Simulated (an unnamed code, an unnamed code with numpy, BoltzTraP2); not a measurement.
# Band extrema and thermoelectric coefficients of RbTlF2 (invented, alpha-NaFeO2 type), part 3 of 3

Wanted: the gap, valleys, effective masses and constant-relaxation-time transport of RbTlF2 (invented, alpha-NaFeO2 type).

unnamed code; DFT PBE, scalar-relativistic, plane waves, PAW.

So far, hole density-of-states mass at 300 K (m_e): step 9 (transport from the interpolated bands) 11.6.

### Step 10. The same bands in BoltzTraP2

A public code on the same bands checks the own sums.

This step: DFT PBE, scalar-relativistic, plane waves, PAW; rigid bands, constant relaxation time (BoltzTraP2 26.3.1).

On the command line:

```
btp2 -vv -n 2 interpolate -m 10 -e -0.14 -E 0.14 boltztrap.boltztrap
btp2 -vv -n 2 integrate interpolation.bt2 200:900:200
```

It took 9.9 s on 2 threads of Intel Xeon Platinum 8488C (Sapphire Rapids), shared host; peak memory 0.99 GiB.

Resolved: 1.6 or more steps of the interpolation mesh to the thermal or Fermi wavevector, and some 400 points in the thermal shell; interpolated between the rows of .condtens and .halltens to the stated doping; y agrees with x. Transport, by row, the first 40 of 48 rows:

```
T (K)  doping (cm^-3, + holes)  mu - E_VBM (eV)  S x (uV/K)  S z (uV/K)  sigma/tau x (1/(Ω m s))  sigma/tau z (1/(Ω m s))  kappa_e/tau x (W/(m K s))  kappa_e/tau z (W/(m K s))  R_H xyz, B along z (cm³/C)  resolved by the mesh
  200                 -1.00e21            3.972       -42.2       -21.8                  4.86e19                  3.25e19                    2.36e14                    1.53e14                    -0.00567                   yes
  200                 -3.00e20             3.85       -51.9       -29.4                  1.41e19                  1.66e19                    7.83e13                    8.20e13                     -0.0204                   yes
  200                 -1.00e20            3.716       -45.5       -48.1                  4.85e18                  6.49e18                    2.31e13                    3.05e13                     -0.0627                   yes
  200                 -3.00e19             3.63       -98.4       -96.4                  1.50e18                  2.07e18                    6.47e12                    8.73e12                      -0.206                   yes
  200                 -1.00e19            3.589      -167.1      -168.8                  5.03e17                  6.90e17                    2.05e12                    2.75e12                      -0.623                    no
  200                 -1.00e18            3.538        -349      -353.7                  5.06e16                  6.78e16                    1.97e11                    2.59e11                       -6.29                   yes
  200                  1.00e18            0.109       734.9       721.3                  9.45e15                  2.57e15                    2.94e10                     7.33e9                        5.29                   yes
  200                  1.00e19           0.0692       536.6         523                  9.44e16                  2.56e16                    2.95e11                    7.34e10                       0.529                   yes
  200                  3.00e19           0.0501       442.2       428.6                  2.83e17                  7.67e16                    8.86e11                    2.20e11                       0.176                   yes
  200                  1.00e20           0.0285       339.4       325.9                  9.38e17                  2.53e17                    2.96e12                    7.36e11                      0.0523                   yes
  200                  3.00e20           0.0071       247.4       234.2                  2.77e18                  7.34e17                    8.95e12                    2.21e12                       0.017                   yes
  200                  1.00e21          -0.0217       152.8       141.3                  8.76e18                  2.22e18                    2.99e13                    7.17e12                     0.00459                   yes
  400                 -1.00e21            3.964       -79.2       -40.6                  4.83e19                  3.11e19                    4.65e14                    2.81e14                    -0.00565                   yes
  400                 -3.00e20            3.832       -96.5       -58.8                  1.42e19                  1.55e19                    1.72e14                    1.51e14                     -0.0201                   yes
  400                 -1.00e20            3.708       -99.3       -90.3                  4.83e18                  6.36e18                    5.03e13                    5.67e13                     -0.0623                   yes
  400                 -3.00e19            3.615      -167.6      -163.1                  1.48e18                  2.01e18                    1.28e13                    1.60e13                      -0.207                   yes
  400                 -1.00e19            3.561      -250.8        -248                  4.97e17                  6.76e17                    4.04e12                    5.10e12                      -0.621                   yes
  400                 -1.00e18            3.474      -443.3      -441.7                  4.99e16                  6.77e16                    3.94e11                    4.97e11                       -6.23                   yes
  400                  1.00e18           0.2514       802.5       785.9                  7.85e15                  1.89e15                    3.72e10                     7.53e9                        3.89                   yes
  400                  1.00e19            0.172       604.1       587.6                  7.85e16                  1.89e16                    3.73e11                    7.55e10                       0.389                   yes
  400                  3.00e19           0.1339       509.5       492.9                  2.35e17                  5.67e16                    1.12e12                    2.26e11                       0.129                   yes
  400                  1.00e20           0.0918       405.9       389.3                  7.81e17                  1.88e17                    3.73e12                    7.53e11                      0.0384                   yes
  400                  3.00e20           0.0522       311.7         295                  2.32e18                  5.53e17                    1.12e13                    2.24e12                      0.0124                   yes
  400                  1.00e21           0.0044       209.3       192.3                  7.45e18                  1.73e18                    3.70e13                    7.27e12                     0.00331                   yes
  600                 -1.00e21            3.951      -110.1       -58.1                  4.79e19                  2.95e19                    6.77e14                    3.81e14                    -0.00563                   yes
  600                 -3.00e20            3.809      -142.5       -88.7                  1.43e19                  1.42e19                    2.64e14                    1.96e14                     -0.0199                   yes
  600                 -1.00e20            3.689      -163.9      -133.2                  4.82e18                  5.90e18                    8.96e13                    7.67e13                     -0.0615                   yes
  600                 -3.00e19            3.589      -233.9      -214.4                  1.47e18                  1.90e18                    2.41e13                    2.27e13                      -0.206                   yes
  600                 -1.00e19             3.52      -318.8      -302.3                  4.91e17                  6.43e17                    7.67e12                    7.42e12                      -0.619                   yes
  600                 -1.00e18            3.395      -512.6      -497.7                  4.92e16                  6.47e16                    7.48e11                    7.34e11                        -6.2                   yes
  600                  1.00e18           0.4041       830.8       813.4                  6.78e15                  1.51e15                    3.94e10                     7.64e9                        2.73                   yes
  600                  1.00e19            0.285       632.4         615                  6.78e16                  1.51e16                    3.95e11                    7.69e10                       0.273                   yes
  600                  3.00e19            0.228       537.7       520.3                  2.03e17                  4.52e16                    1.18e12                    2.31e11                      0.0906                   yes
  600                  1.00e20           0.1652         434       416.5                  6.76e17                  1.50e17                    3.95e12                    7.69e11                      0.0268                   yes
  600                  3.00e20           0.1067       339.2       321.6                  2.01e18                  4.43e17                    1.18e13                    2.30e12                     0.00861                   yes
  600                  1.00e21           0.0385         235       217.2                  6.50e18                  1.40e18                    3.95e13                    7.66e12                     0.00222                   yes
  800                 -1.00e21            3.934      -135.4         -75                  4.74e19                  2.77e19                    8.59e14                    4.53e14                    -0.00561                   yes
  800                 -3.00e20             3.78      -183.8      -117.6                  1.43e19                  1.28e19                    3.38e14                    2.18e14                     -0.0196                   yes
  800                 -1.00e20            3.658      -226.8      -173.6                  4.80e18                  5.25e18                    1.25e14                    8.70e13                     -0.0604                   yes
  800                 -3.00e19            3.549      -303.3      -259.7                  1.45e18                  1.70e18                    3.72e13                    2.70e13                      -0.203                   yes
```

Where its mesh resolves the carriers it lies within 1 µV/K of the own sums, in the mean over directions.

### Step 11. Outcome

```json
{
 "gap": "3.562 eV, indirect",
 "valence-band maximum": "k = (0.2, 0.5, 0.8)",
 "conduction-band minimum": "T",
 "electron masses (mₑ)": "0.397, 0.542, 0.544",
 "hole masses (mₑ)": "2.08, 2.2, 7.84",
 "hole valleys": "6",
 "Seebeck coefficient at 300 K, n-type 1e19 cm⁻³ (x, y, z)": "-213, -213, -212 µV/K",
 "Seebeck coefficient at 300 K, p-type 1e19 cm⁻³ (x, y, z)": "579, 579, 564 µV/K"
}
```

In words: RbTlF2 (invented, alpha-NaFeO2 type) has an indirect gap of 3.56 eV at this level, from k = (0.2, 0.5, 0.8) to T, with conductivity masses of 0.48 mₑ (from the curvature) for electrons and 2.8 mₑ for holes. At 1e20 cm⁻³ and 300 K the power factor over τ is larger for holes, by a factor of 3.5; equal relaxation times are assumed, which favours heavy bands. BoltzTraP2 and the finer own interpolation differ by 0 µV/K in the median over 12 shared points, 0 at most. Between 1e17 and 1e18 cm⁻³ the Seebeck coefficient of holes falls by 198 µV/K, the (k/e) ln 10 = 198 µV/K a decade of a non-degenerate gas. At 300 K and 1e18 cm⁻³ the holes give a Lorenz number of 1.33e-8 V²/K², against 1.86e-8 for one parabolic band: bands that are flat along one direction or narrow against kT pull it down (1.49e-8 in two dimensions). Holes this heavy tend to trap themselves as small polarons, for which band transport fails. Semilocal functionals usually give gaps that are too small, and light masses that are too light along with them. Spin–orbit coupling is left out, which can shift and split bands of the heavier elements. The structure was built on a prototype and is not known to exist; its stability against other structures was not tested. Heavy hole masses rest on level differences of a few meV, which the changing plane-wave count disturbs at this cutoff; they can be off by a quarter.

[Launcher and loader lines and one remark on files are left out of these logs.]

[Logs are printed without paths, hosts, clocks, repeated set-up lines and the standing remarks that a program may print on its own settings, such as how far it seeks lower states.]

[Hosts, paths, dates, database ids (printed as entryN), source tags and the programs' standing remarks are cut or masked in the printed files.]
